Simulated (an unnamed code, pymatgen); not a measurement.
# CuMoN2: diffraction from a script

Aim: the powder lines of CuMoN2, from the structure by a short script. The structure is made up (other elements in a known structure type) and was relaxed with DFT (PBE) in that symmetry; it need not be stable.

Library: pymatgen 2026.9.24; kinematic powder X-ray diffraction, neutral independent atoms without anomalous dispersion, Lorentz-polarisation factor of an unpolarised beam without monochromator.

## Run 1: Fe Kα (mean) X-rays, λ = 1.93735 Å

sample.cif:

```cif
data_sample
_cell_length_a 2.86111
_cell_length_b 5.17349
_cell_length_c 10.89919
_cell_angle_alpha 90.0000
_cell_angle_beta 90.0000
_cell_angle_gamma 90.0000
_space_group_name_H-M_alt 'Cmcm'
_space_group_IT_number 63
loop_
_space_group_symop_operation_xyz
  'x,y,z'
  '-x,-y,-z'
  '-x,-y,z+1/2'
  'x,y,-z+1/2'
  'x,-y,-z'
  '-x,y,z'
  '-x,y,-z+1/2'
  'x,-y,z+1/2'
  'x+1/2,y+1/2,z'
  '-x+1/2,-y+1/2,-z'
  '-x+1/2,-y+1/2,z+1/2'
  'x+1/2,y+1/2,-z+1/2'
  'x+1/2,-y+1/2,-z'
  '-x+1/2,y+1/2,z'
  '-x+1/2,y+1/2,-z+1/2'
  'x+1/2,-y+1/2,z+1/2'
loop_
_atom_site_label
_atom_site_type_symbol
_atom_site_fract_x
_atom_site_fract_y
_atom_site_fract_z
_atom_site_occupancy
  Mo1 Mo 0.000000 0.12771 0.250000 1
  Cu1 Cu 0.000000 0.000000 0.000000 1
  N1 N 0.000000 0.45335 0.36363 1
```

run.py:

```python
from pymatgen.analysis.diffraction.xrd import XRDCalculator
from pymatgen.core import Structure

s = Structure.from_file("sample.cif")
print(s.composition.formula, "|", len(s), "sites | density %.3f g/cm^3" % s.density)
calc = XRDCalculator(wavelength="FeKa")
pat = calc.get_pattern(s, two_theta_range=(10, 90))
print("2theta      d       I   hkl x multiplicity")
for tt, d, i, hkls in zip(pat.x, pat.d_hkls, pat.y, pat.hkls):
    if i >= 0.1:
        print("%7.3f %7.4f %7.2f  " % (tt, d, i) + " ".join("(" + " ".join(map(str, h["hkl"])) + ")x%d" % h["multiplicity"] for h in hkls))
```

```console
$ python run.py
```

```text
Cu4 Mo4 N8 | 16 sites | density 7.720 g/cm^3
2theta      d       I   hkl x multiplicity
 20.478  5.4496   23.51  (0 0 2)x2
 41.649  2.7248   67.30  (0 0 4)x2
 43.984  2.5867   22.98  (0 2 0)x2
 45.272  2.5168   40.25  (0 2 1)x4
 45.522  2.5037   65.96  (1 1 0)x4
 46.778  2.4402   56.79  (1 1 1)x8
 48.978  2.3368   20.76  (0 2 2)x4
 50.399  2.2751    0.19  (1 1 2)x8
 54.735  2.1072   34.15  (0 2 3)x4
 56.051  2.0616   25.37  (1 1 3)x8
 62.175  1.8760    4.61  (0 2 4)x4
 63.393  1.8436  100.00  (1 1 4)x8
 64.451  1.8165    0.35  (0 0 6)x2
 71.059  1.6669   17.01  (0 2 5)x4
 72.201  1.6440   11.43  (1 1 5)x8
 81.326  1.4866    6.21  (0 2 6)x4
 81.970  1.4770    0.34  (1 3 0)x4
 82.420  1.4703    0.15  (1 1 6)x8
 82.883  1.4636   11.76  (1 3 1)x8
 85.240  1.4306   15.86  (2 0 0)x2
 85.612  1.4255   36.72  (1 3 2)x8
 88.866  1.3837    0.98  (2 0 2)x4
```

It took 1.6 s on 4 threads of Arm Neoverse V1 (shared host), peak memory 0.24 GiB.

22 lines are printed; the strongest is 114 at 63.39° (d = 1.844 Å).

## Run 2

File run.py:

```python
from pymatgen.analysis.diffraction.xrd import XRDCalculator
from pymatgen.io.cif import CifParser

s = CifParser("sample.cif", occupancy_tolerance=1.01).parse_structures(primitive=False)[0]
print(s.composition.formula, "|", len(s), "sites | density %.3f g/cm^3" % s.density)
calc = XRDCalculator(wavelength="CuKa", debye_waller_factors={"Mo": 40.0, "Cu": 40.0, "N": 40.0})
pat = calc.get_pattern(s, two_theta_range=(5, 65))
print("2theta      d       I   hkl x multiplicity")
for tt, d, i, hkls in zip(pat.x, pat.d_hkls, pat.y, pat.hkls):
    if i >= 0.5:
        print("%7.3f %7.4f %7.2f  " % (tt, d, i) + " ".join("(" + " ".join(map(str, h["hkl"])) + ")x%d" % h["multiplicity"] for h in hkls))
```

```console
$ python run.py
```

```text
Cu4 Mo4 N8 | 16 sites | density 7.720 g/cm^3
2theta      d       I   hkl x multiplicity
 16.265  5.4496  100.00  (0 0 2)x2
 32.870  2.7248   39.79  (0 0 4)x2
 34.678  2.5867   10.17  (0 2 0)x2
 35.673  2.5168   15.11  (0 2 1)x4
 35.866  2.5037   23.97  (1 1 0)x4
 36.834  2.4402   17.49  (1 1 1)x8
 38.525  2.3368    4.74  (0 2 2)x4
 42.920  2.1072    3.41  (0 2 3)x4
 43.918  2.0616    2.07  (1 1 3)x8
 49.437  1.8436    2.53  (1 1 4)x8
```

Run time: 1.6 s on 4 threads of Arm Neoverse V1 (shared host), peak memory 0.24 GiB.

What went wrong?

The fault: Debye-Waller factor far too large. B = 40 Å² means r.m.s. displacements of 0.71 Å, past melting; high-angle lines vanish. This output isn't the pattern of the compound under the conditions meant.

**Reading.** The cell of run 1 is orthorhombic, Cmcm. All indices obey h+k=2n, so the lattice is C-centred (C). Further conditions: h0l: l=2n (conditions on zones mark glide planes, those on rows screw axes). Absences alone leave Cmc2_1, C2cm and Cmcm; intensities must choose among them.

[Logs are printed without paths, hosts, clocks, repeated set-up lines and the standing remarks that a program may print on its own settings, such as how far it seeks lower states.]

[A formula made up here can match a known compound.]
